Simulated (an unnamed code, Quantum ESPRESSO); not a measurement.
# 1T-TiSe2, layer by layer, part 6 of 8

What does each added layer of 1T-TiSe2 bring in screening, and what does it do to the gap?

Quantum ESPRESSO 7.5; plane-wave DFT, PBE, GBRV ultrasoft pseudopotentials; geometry by the unnamed code with PAW datasets.

So far. Step 13 (Potential by pp.x, 2 layers): The slope in the vacuum is 0.100 eV/Å for an applied 0.10 V/Å, as it should be. Step 14 (Band structure, 2 layers: no field): By band count these two levels touch or overlap: there is no gap, and they are no band edges.

## 16. Geometry from the unnamed code, 3 layers

Level of this step: plane-wave DFT, PBE-D3(BJ), unnamed-code PAW (unnamed code).

System of this step: 1T-TiSe2, 3 layers, AA stacking. The cell holds 9 atoms: 6 Se and 3 Ti. Its edges and angles: a = 3.540 Å, b = 3.540 Å, c = 33.815 Å, α = 90.0°, β = 90.0°, γ = 120.0°. It derives from TiSe2. Vacuum lies along c.

The input, input.yaml:

```yaml
crystal:
  lattice:
    - [3.54, 0.0, 0.0]
    - [-1.77, 3.0657299294, 0.0]
    - [0.0, 0.0, 33.8148127736]
  atoms:
    - { symbol: Se, position: [0.6666666667, 0.3333333333, 0.251369128] }
    - { symbol: Ti, position: [0.0, 0.0, 0.3017159629] }
    - { symbol: Se, position: [0.3333333333, 0.6666666667, 0.3520627978] }
    - { symbol: Se, position: [0.6666666667, 0.3333333333, 0.4496531651] }
    - { symbol: Ti, position: [0.0, 0.0, 0.5] }
    - { symbol: Se, position: [0.3333333333, 0.6666666667, 0.5503468349] }
    - { symbol: Se, position: [0.6666666667, 0.3333333333, 0.6479372022] }
    - { symbol: Ti, position: [0.0, 0.0, 0.6982840371] }
    - { symbol: Se, position: [0.3333333333, 0.6666666667, 0.748630872] }
kpoints:
  mp_grid: { grid: [12, 12, 1] }
hamiltonian:
  xc: pbe
  dispersion: d3bj
scf:
  occupations: { method: fermi_dirac, width: 0.05 }
  convergence: { dr2_threshold: 1.0e-08 }
efield:
  axis: 3
  dipole_correction: true
  ramp_position: 0.97
  ramp_width: 0.04
relax:
  f_tol: 0.01
  cell: { fix: [c, alpha, beta] }
output:
  write_potential: true
  write_density: true
  volumetric_format: npy
```

Started as:

```sh
> dft run input.yaml --threads 8 --pin off --max-ram 16384MiB --backend cpu --events-out ev --progress --plain --runs-dir out
```

Numbers of over 12 decimals in the logs are rounded to 6 here.

What it wrote:

```text
[...]
Crystal: 9 atoms, lattice volume = 366.981 Å³
Basis set: ecut = 420 eV, 7127 PW (Γ), exchange–correlation on 48×48×480 points (8 copies of the dense FFT grid, shifted against one another)
Bands: 80, of which v1, the nominal top of the filled ones, is band 66 counted from 1 (65 counted from 0)
Symmetry: 6 space group operations
k-points: 19 of 144 (time reversal used)
[...]
SCF iter   1: F=—  HF=-40326.066748 eV  |F-HF|=—  |Δ(HF+E_count)|=         —  Δρ=1.49e-3  dr2=8.31e-2  ethr=1.77e-3  p=0.000 e·Å  D=1.46e-4 V/Å  ΔV_dip=-0.00 eV  dr2_dipole=3.60e-5  V_vac-E_F(+/−)=5.42/5.42 eV  ⟨swp⟩=6.6  Hψ=5639  notcnv=0  defer=7
[...]
SCF iter   9: F=-40326.066403 eV  HF=-40326.066403 eV  |F-HF|=3.32e-8  |Δ(HF+E_count)|=   8.17e-8  Δρ=7.80e-7  dr2=2.03e-9  ethr=7.58e-12  p=-0.000 e·Å  D=-2.89e-7 V/Å  ΔV_dip=0.00 eV  dr2_dipole=2.80e-11  V_vac-E_F(+/−)=5.36/5.36 eV  ⟨swp⟩=8.3  Hψ=8176  notcnv=0
SCF 1 converged in 9 iterations: F = -40326.066403 eV  dr2 = 2.03e-9
[...]
relax step   1: F+E_penalty+E_count = -40326.06640302 eV  Δ(F+E_penalty+E_count) = +0.000e0 eV  max|allowed force component| = 1.483e0 eV/Å  Δτ_max = 0.0000 Å  P = -4.995 GPa  Ω = 366.981 Å³  fix = [c, alpha, beta]  reactions: c -7.245 GPa  (9 SCF iters, accepted)
Crystal: 9 atoms, lattice volume = 354.639 Å³
Basis set: ecut = 420 eV, 6935 PW (Γ), exchange–correlation on 48×48×480 points (8 copies of the dense FFT grid, shifted against one another)
[...]
SCF iter   9: F=-40326.754724 eV  HF=-40326.754724 eV  |F-HF|=9.55e-9  |Δ(HF+E_count)|=   8.60e-8  Δρ=9.45e-7  dr2=4.57e-9  ethr=7.58e-12  p=0.000 e·Å  D=1.91e-6 V/Å  ΔV_dip=-0.00 eV  dr2_dipole=1.97e-11  V_vac-E_F(+/−)=5.31/5.31 eV  ⟨swp⟩=9.2  Hψ=9261  notcnv=0
SCF 2 converged in 9 iterations: F = -40326.754724 eV  dr2 = 4.57e-9
[...]
relax step   2: F+E_penalty+E_count = -40326.75472369 eV  Δ(F+E_penalty+E_count) = -6.883e-1 eV  max|allowed force component| = 6.122e-1 eV/Å  Δτ_max = 0.1948 Å  P = +1.014 GPa  Ω = 354.639 Å³  energy of the carried Pulay correction = +4.485e-4 eV  fix = [c, alpha, beta]  reactions: c +1.261 GPa  (9 SCF iters, accepted)
Crystal: 9 atoms, lattice volume = 353.040 Å³
Basis set: ecut = 420 eV, 6911 PW (Γ), exchange–correlation on 48×48×480 points (8 copies of the dense FFT grid, shifted against one another)
[...]
SCF iter   9: F=-40326.880253 eV  HF=-40326.880253 eV  |F-HF|=1.51e-8  |Δ(HF+E_count)|=   6.95e-8  Δρ=8.40e-7  dr2=1.46e-9  ethr=7.58e-12  p=0.000 e·Å  D=6.29e-7 V/Å  ΔV_dip=-0.00 eV  dr2_dipole=3.01e-12  V_vac-E_F(+/−)=5.30/5.30 eV  ⟨swp⟩=9.0  Hψ=8872  notcnv=0
SCF 3 converged in 9 iterations: F = -40326.880253 eV  dr2 = 1.46e-9
[...]
relax step   3: F+E_penalty+E_count = -40326.88025277 eV  Δ(F+E_penalty+E_count) = -1.255e-1 eV  max|allowed force component| = 9.526e-2 eV/Å  Δτ_max = 0.1919 Å  P = -0.568 GPa  Ω = 353.040 Å³  energy of the carried Pulay correction = +5.078e-4 eV  fix = [c, alpha, beta]  reactions: c -1.183 GPa  (9 SCF iters, accepted)
[...]
relax step   4: F+E_penalty+E_count = -40326.94082821 eV  Δ(F+E_penalty+E_count) = -6.058e-2 eV  max|allowed force component| = 7.985e-2 eV/Å  Δτ_max = 0.1963 Å  P = -0.366 GPa  Ω = 350.876 Å³  energy of the carried Pulay correction = +5.883e-4 eV  fix = [c, alpha, beta]  reactions: c -1.062 GPa  (9 SCF iters, accepted)
[...]
relax step   5: F+E_penalty+E_count = -40326.98994638 eV  Δ(F+E_penalty+E_count) = -4.912e-2 eV  max|allowed force component| = 5.698e-2 eV/Å  Δτ_max = 0.1926 Å  P = -0.235 GPa  Ω = 352.195 Å³  energy of the carried Pulay correction = +5.392e-4 eV  fix = [c, alpha, beta]  reactions: c -0.680 GPa  (9 SCF iters, accepted)
[...]
relax step   6: F+E_penalty+E_count = -40327.01904691 eV  Δ(F+E_penalty+E_count) = -2.910e-2 eV  max|allowed force component| = 3.612e-2 eV/Å  Δτ_max = 0.1936 Å  P = -0.079 GPa  Ω = 352.922 Å³  energy of the carried Pulay correction = +5.121e-4 eV  fix = [c, alpha, beta]  reactions: c -0.289 GPa  (9 SCF iters, accepted)
[...]
relax step   7: F+E_penalty+E_count = -40327.02170472 eV  Δ(F+E_penalty+E_count) = -2.658e-3 eV  max|allowed force component| = 3.229e-2 eV/Å  Δτ_max = 0.0641 Å  P = +0.022 GPa  Ω = 354.390 Å³  energy of the carried Pulay correction = +4.577e-4 eV  fix = [c, alpha, beta]  reactions: c +0.035 GPa  (8 SCF iters, accepted)
[...]
relax step   8: F+E_penalty+E_count = -40327.02187459 eV  Δ(F+E_penalty+E_count) = -1.699e-4 eV  max|allowed force component| = 1.607e-2 eV/Å  Δτ_max = 0.0217 Å  P = -0.006 GPa  Ω = 354.099 Å³  energy of the carried Pulay correction = +4.685e-4 eV  fix = [c, alpha, beta]  reactions: c -0.019 GPa  (7 SCF iters, accepted)
[...]
relax step   9: F+E_penalty+E_count = -40327.02195200 eV  Δ(F+E_penalty+E_count) = -7.740e-5 eV  max|allowed force component| = 1.916e-3 eV/Å  Δτ_max = 0.0067 Å  P = +0.005 GPa  Ω = 354.227 Å³  energy of the carried Pulay correction = +4.638e-4 eV  fix = [c, alpha, beta]  reactions: c +0.005 GPa  (6 SCF iters, accepted)
[...]
SCF iter   4: F=-40327.021367 eV  HF=-40327.021367 eV  |F-HF|=3.01e-9  |Δ(HF+E_count)|=   5.73e-9  Δρ=1.20e-6  dr2=9.76e-9  ethr=7.58e-12  p=-0.000 e·Å  D=-1.14e-6 V/Å  ΔV_dip=0.00 eV  dr2_dipole=6.00e-14  V_vac-E_F(+/−)=5.35/5.35 eV  ⟨swp⟩=8.1  Hψ=10006  notcnv=0
SCF 10 converged in 4 iterations: F = -40327.021367 eV  dr2 = 9.76e-9
relax step  10: F+E_penalty+E_count = -40327.02136669 eV  Δ(F+E_penalty+E_count) = +5.853e-4 eV  max|allowed force component| = 1.926e-3 eV/Å  Δτ_max = 0.0000 Å  P = +0.007 GPa  Ω = 354.227 Å³  fix = [c, alpha, beta]  reactions: c +0.007 GPa  stress off target by 7.61e-3 GPa on what of the cell is left free  SCF on the basis re-selected at this cell (its energy is not comparable with the rows above)  (4 SCF iters)
[...]
WARN: The output density's exchange-correlation potential varies sharply where the density is thin. Do not read a vacuum level from v_tot or v_xc, or from such a field of the output density. On a cell that repeats whose density bears no net charge and no dipole along the vacuum's axis use v_es (v_loc + v_h of the components); under efield.dipole_correction with no amplitude use v_es + v_field, which holds any externa [...]
SCF converged after 4 iterations
Free energy (F): -40327.021367 eV
[...]
Internal energy: -40327.000611 eV  (E = F + TS)
E sigma→0 (E₀):  -40327.010989 eV
Entropy (-TS):   -0.020756 eV (-2.306 meV/atom)
Fermi energy:    2.888468 eV
Dipole field:    D = -0.000001 V/Å  (p = -0.000002 e·Å, saw-weighted, corrected)
Work function:   Φ+ = 5.3478 eV   Φ− = 5.3477 eV
[...]
--- Forces (eV/Å), atoms counted from 1 ---
  atom   1  Se     0.00000000     0.00000000    -0.00134346
  atom   2  Ti     0.00000000    -0.00000000    -0.00046744
  atom   3  Se     0.00000000    -0.00000000     0.00047379
  atom   4  Se    -0.00000000     0.00000000    -0.00185676
  atom   5  Ti     0.00000000    -0.00000000    -0.00005011
  atom   6  Se     0.00000000    -0.00000000     0.00192565
  atom   7  Se     0.00000000     0.00000000    -0.00050039
  atom   8  Ti     0.00000000     0.00000000     0.00053566
  atom   9  Se     0.00000000    -0.00000000     0.00128381
  max |Σ_I F_I| component: 7.41e-7 eV/Å
--- Stress (GPa, compression-positive) ---
        0.007611       0.000000       0.000000
        0.000000       0.007611       0.000000
        0.000000       0.000000       0.006699
  P = ⅓ Tr σ = 0.0073 GPa (0.073 kbar)
--- Band table (eV; the first three rows and the last of 19) ---
  k-point 0: bands = [... 62 lower, 3.4298, 3.4298, 3.4458, 3.4458, 3.4496, 3.4496, 3.4833, 3.4833, ... 10 higher]
  k-point 1: bands = [... 62 lower, 2.6659, 2.8097, 2.9146, 2.9690, 3.4950, 3.5914, 3.5949, 3.9072, ... 10 higher]
  k-point 2: bands = [... 62 lower, 2.3005, 2.4279, 2.4981, 2.5481, 3.3639, 3.4582, 3.4911, 4.1775, ... 10 higher]
  k-point 18: bands = [... 62 lower, 0.5781, 0.5781, 0.7476, 0.7476, 4.1872, 4.2030, 4.2035, 4.2601, ... 10 higher]
--- Relaxed structure (9 steps of the walk, 9 accepted, 1 SCFs on fresh bases) ---
[...]
cell:  # Å, volume = 354.2265 Å³
    - [3.477937, -2.2967854104549744e-18, 0]
    - [-1.738969, 3.011982, 0]
    - [0, 0, 33.8148127736]
  atoms:
    - { symbol: Se, position: [0.666667, 0.333333, 0.278670] }
    - { symbol: Ti, position: [2.4912228461901714e-17, 0, 0.325207] }
    - { symbol: Se, position: [0.333333, 0.666667, 0.371115] }
    - { symbol: Se, position: [0.666667, 0.333333, 0.453961] }
    - { symbol: Ti, position: [0, 0, 0.500000] }
    - { symbol: Se, position: [0.333333, 0.666667, 0.546039] }
    - { symbol: Se, position: [0.666667, 0.333333, 0.628885] }
    - { symbol: Ti, position: [-2.4912069228696046e-17, 0, 0.674793] }
    - { symbol: Se, position: [0.333333, 0.666667, 0.721331] }
```

The job ended after 88 s (8 threads of Arm Neoverse V1, shared host; peak memory 1.6 GiB).

Step by step:

| step | energy less that of the first step (eV) | largest force component (eV/Å) | pressure (GPa) | volume (Å³) |
| --- | --- | --- | --- | --- |
| 1 | 0.0000 | 1.4826 | -5.00 | 366.98 |
| 2 | -0.6883 | 0.6122 | 1.01 | 354.64 |
| 3 | -0.8139 | 0.0953 | -0.57 | 353.04 |
| 4 | -0.8744 | 0.0798 | -0.37 | 350.88 |
| 5 | -0.9235 | 0.0570 | -0.24 | 352.19 |
| 6 | -0.9526 | 0.0361 | -0.08 | 352.92 |
| 7 | -0.9553 | 0.0323 | 0.02 | 354.39 |
| 8 | -0.9555 | 0.0161 | -0.01 | 354.10 |
| 9 | -0.9555 | 0.0019 | 0.00 | 354.23 |
| 10* | -0.9550 | 0.0019 | 0.01 | 354.23 |

Relaxation steps marked * repeat the geometry before them on a plane-wave basis chosen anew for their cell, so energy and pressure can jump there.

| cell as run | before | after | change |
| --- | --- | --- | --- |
| a (Å) | 3.540 | 3.478 | -1.8 % |
| b (Å) | 3.540 | 3.478 | -1.8 % |

The atoms that moved most (Å, along periodic axes as changes of fractional coordinates times the final cell, across vacuum about the mean position):

| atom | dx | dy | dz | length |
| --- | --- | --- | --- | --- |
| Se1 | 0.000 | 0.000 | 0.923 | 0.923 |
| Se9 | 0.000 | 0.000 | -0.923 | 0.923 |
| Ti2 | 0.000 | 0.000 | 0.794 | 0.794 |
| Ti8 | 0.000 | 0.000 | -0.794 | 0.794 |
| Se3 | 0.000 | 0.000 | 0.644 | 0.644 |
| Se7 | 0.000 | 0.000 | -0.644 | 0.644 |
| Se6 | 0.000 | 0.000 | -0.146 | 0.146 |
| Se4 | 0.000 | 0.000 | 0.146 | 0.146 |

Numbers from this step:

- free energy: -40327.0214 eV
- energy at zero smearing: -40327.0110 eV
- smearing term TS: 0.02076 eV
- Fermi energy: 2.888 eV
- work function of the upper face: 5.348 eV
- work function of the lower face: 5.348 eV
- dipole along the normal: -1.74e-6 e·Å

## 17. Ground state, 3 layers: no field

Level of this step: plane-wave DFT, PBE, GBRV ultrasoft pseudopotentials (Quantum ESPRESSO 7.5).

The input, n3.f0.in:

```
&control
  prefix = 'n3.f0'
  outdir = './out'
  pseudo_dir = './pseudo'
  calculation = 'scf'
  tprnfor = .true.
  tefield = .true.
  dipfield = .true.
/
&system
  ibrav = 0
  nat = 9
  ntyp = 2
  ecutwfc = 40
  ecutrho = 200
  occupations = 'smearing'
  smearing = 'fd'
  degauss = 0.004
  edir = 3
  emaxpos = 0.97
  eopreg = 0.04
  eamp = 0.0
  nbnd = 40
/
&electrons
  conv_thr = 1e-09
  mixing_beta = 0.4
  electron_maxstep = 120
  mixing_mode = 'plain'
/
ATOMIC_SPECIES
  Se  78.9710  se_pbe_v1.uspp.F.UPF
  Ti  47.8670  ti_pbe_v1.4.uspp.F.UPF
CELL_PARAMETERS angstrom
  3.47793718848973 -0.00000000000000 -0.00000000000000
  -1.73896859424487 3.01198195799874 -0.00000000000000
  -0.00000000000000 -0.00000000000000 33.81481277360000
ATOMIC_POSITIONS crystal
  Se  0.666666666667 0.333333333333 0.278669876976
  Ti  0.000000000000 -0.000000000000 0.325206807024
  Se  0.333333333333 0.666666666667 0.371114972306
  Se  0.666666666667 0.333333333333 0.453960684005
  Ti  -0.000000000000 -0.000000000000 0.499999819884
  Se  0.333333333333 0.666666666667 0.546038736130
  Se  0.666666666667 0.333333333333 0.628885260473
  Ti  -0.000000000000 0.000000000000 0.674793343124
  Se  0.333333333333 0.666666666667 0.721330500078
K_POINTS automatic
  12 12 1 0 0 0
```

Started as:

```sh
> OMP_NUM_THREADS=1 mpirun -n 8 pw.x -nk 8 -in n3.f0.in > n3.f0.out
```

What it wrote:

```text
[banner, memory and clock lines left out]
Program PWSCF v.7.5 starts
[...]
number of electrons       =        72.00
     number of Kohn-Sham states=           40
     kinetic-energy cutoff     =      40.0000  Ry
     charge density cutoff     =     200.0000  Ry
[...]
number of k points=    74  Fermi-Dirac smearing, width (Ry)=  0.0040
[...]
Dense  grid:   114245 G-vectors     FFT dimensions: (  30,  30, 288)
[...]
negative rho (up, down):  9.369E-03 0.000E+00
[...]
Starting wfcs are   54 randomized atomic wfcs
[...]
negative rho (up, down):  8.349E-03 0.000E+00
[...]
estimated scf accuracy    <       0.85414100 Ry
[...]
negative rho (up, down):  8.609E-03 0.000E+00
[...]
estimated scf accuracy    <       1.08753907 Ry
[...]
negative rho (up, down):  8.577E-03 0.000E+00
[...]
estimated scf accuracy    <       0.26810194 Ry
[...]
negative rho (up, down):  8.329E-03 0.000E+00
[...]
estimated scf accuracy    <       9.33546821 Ry
[...]
negative rho (up, down):  8.447E-03 0.000E+00
[...]
estimated scf accuracy    <     143.05281884 Ry
[...]
negative rho (up, down):  8.214E-03 0.000E+00
[...]
estimated scf accuracy    <       0.04840076 Ry
[...]
negative rho (up, down):  8.041E-03 0.000E+00
[...]
estimated scf accuracy    <       0.00694433 Ry
[...]
negative rho (up, down):  7.976E-03 0.000E+00
[...]
estimated scf accuracy    <       0.00690172 Ry
[...]
negative rho (up, down):  7.967E-03 0.000E+00
[...]
estimated scf accuracy    <       0.00428558 Ry
[...]
negative rho (up, down):  7.974E-03 0.000E+00
[...]
estimated scf accuracy    <       0.00174543 Ry
[...]
negative rho (up, down):  7.976E-03 0.000E+00
[...]
estimated scf accuracy    <       0.00087629 Ry
[...]
negative rho (up, down):  7.972E-03 0.000E+00
[...]
estimated scf accuracy    <       0.00032523 Ry
[...]
negative rho (up, down):  7.976E-03 0.000E+00
[...]
estimated scf accuracy    <       0.00008751 Ry
[...]
negative rho (up, down):  7.971E-03 0.000E+00
[...]
estimated scf accuracy    <       0.00037280 Ry
[...]
negative rho (up, down):  7.976E-03 0.000E+00
[...]
estimated scf accuracy    <       0.00055842 Ry
[...]
negative rho (up, down):  7.975E-03 0.000E+00
[...]
estimated scf accuracy    <       0.00000719 Ry
[...]
negative rho (up, down):  7.974E-03 0.000E+00
[...]
estimated scf accuracy    <       0.00001672 Ry
[...]
negative rho (up, down):  7.975E-03 0.000E+00
[...]
estimated scf accuracy    <       0.00000120 Ry
[...]
negative rho (up, down):  7.975E-03 0.000E+00
[...]
estimated scf accuracy    <       0.00000082 Ry
[...]
negative rho (up, down):  7.975E-03 0.000E+00
[...]
estimated scf accuracy    <       0.00000054 Ry
[...]
negative rho (up, down):  7.975E-03 0.000E+00
[...]
estimated scf accuracy    <       0.00000015 Ry
[...]
negative rho (up, down):  7.976E-03 0.000E+00
[...]
estimated scf accuracy    <          9.8E-09 Ry
[...]
negative rho (up, down):  7.976E-03 0.000E+00
[...]
estimated scf accuracy    <       0.00000001 Ry
[...]
negative rho (up, down):  7.976E-03 0.000E+00
[...]
estimated scf accuracy    <          5.1E-09 Ry
[...]
negative rho (up, down):  7.976E-03 0.000E+00
[...]
estimated scf accuracy    <          3.5E-09 Ry
[...]
negative rho (up, down):  7.976E-03 0.000E+00
[...]
estimated scf accuracy    <          4.0E-09 Ry
[...]
negative rho (up, down):  7.976E-03 0.000E+00
[...]
Total length         61.3447 bohr
[...]
estimated scf accuracy    <          3.2E-09 Ry
[...]
negative rho (up, down):  7.976E-03 0.000E+00
[...]
Computed dipole along edir(3) :
        Dipole                0.0000 Ry au,          0.0001 Debye
        Dipole field          0.0000 Ry au,
        Potential amp.       -0.0000 Ry
        Total length         61.3447 bohr
[...]
the Fermi energy is     1.9188 ev
!    total energy              =    -620.09820517 Ry
     estimated scf accuracy    <          2.3E-10 Ry
     smearing contrib. (-TS)   =      -0.00179676 Ry
     internal energy E=F+TS    =    -620.09640841 Ry
[...]
one-electron contribution =   -4669.64931836 Ry
     hartree contribution      =    2344.01361860 Ry
     xc contribution           =    -232.53387897 Ry
     ewald contribution        =    1938.07317031 Ry
     electric field correction =       0.00000000 Ry
     convergence has been achieved in  28 iterations
     negative rho (up, down):  7.976E-03 0.000E+00
[...]
Total force =     0.008318     Total SCF correction =     0.000029
[...]
```

Numbers from this step:

* free energy: -8436.8659 eV
* energy at zero smearing: -8436.8537 eV
* Fermi energy: 1.919 eV
* dipole along the normal: 2.08e-5 e·Å
* valence top, on the run's zero: 2.478 eV
* conduction bottom, on the run's zero: 1.769 eV

By band count these two levels touch or overlap: there is no gap, and they are no band edges.

## 18. Potential by pp.x, 3 layers

The input, n3.f0.pot.in:

```
&inputpp
  prefix = 'n3.f0'
  outdir = './out'
  filplot = 'n3.f0.pot.dat'
  plot_num = 11
/
```

Started as:

```sh
> OMP_NUM_THREADS=1 mpirun -n 8 pp.x -in n3.f0.pot.in > n3.f0.pot.out
```

Numbers from this step:

* work function of the upper face: 5.353 eV
* slope of the potential above: 4.44e-5 eV/Å
* upper vacuum line continued to the top atoms, over the Fermi level: 5.353 eV
* work function of the lower face: 5.354 eV
* slope of the potential below: -2.97e-5 eV/Å
* lower vacuum line continued to the bottom atoms, over the Fermi level: 5.353 eV

[end of part 6 of 8]

[Logs are printed without paths, hosts, clocks, repeated set-up lines and the standing remarks that a program may print on its own settings, such as how far it seeks lower states.]

[Hosts, paths, dates, database ids (printed as entryN), source tags and the programs' standing remarks are cut or masked in the printed files.]

[Maps of the electrostatic potential energy from the unnamed code leave out the sawtooth potential of an applied field or a dipole correction, so their vacuum need not be flat; planar profiles and work functions include it.]
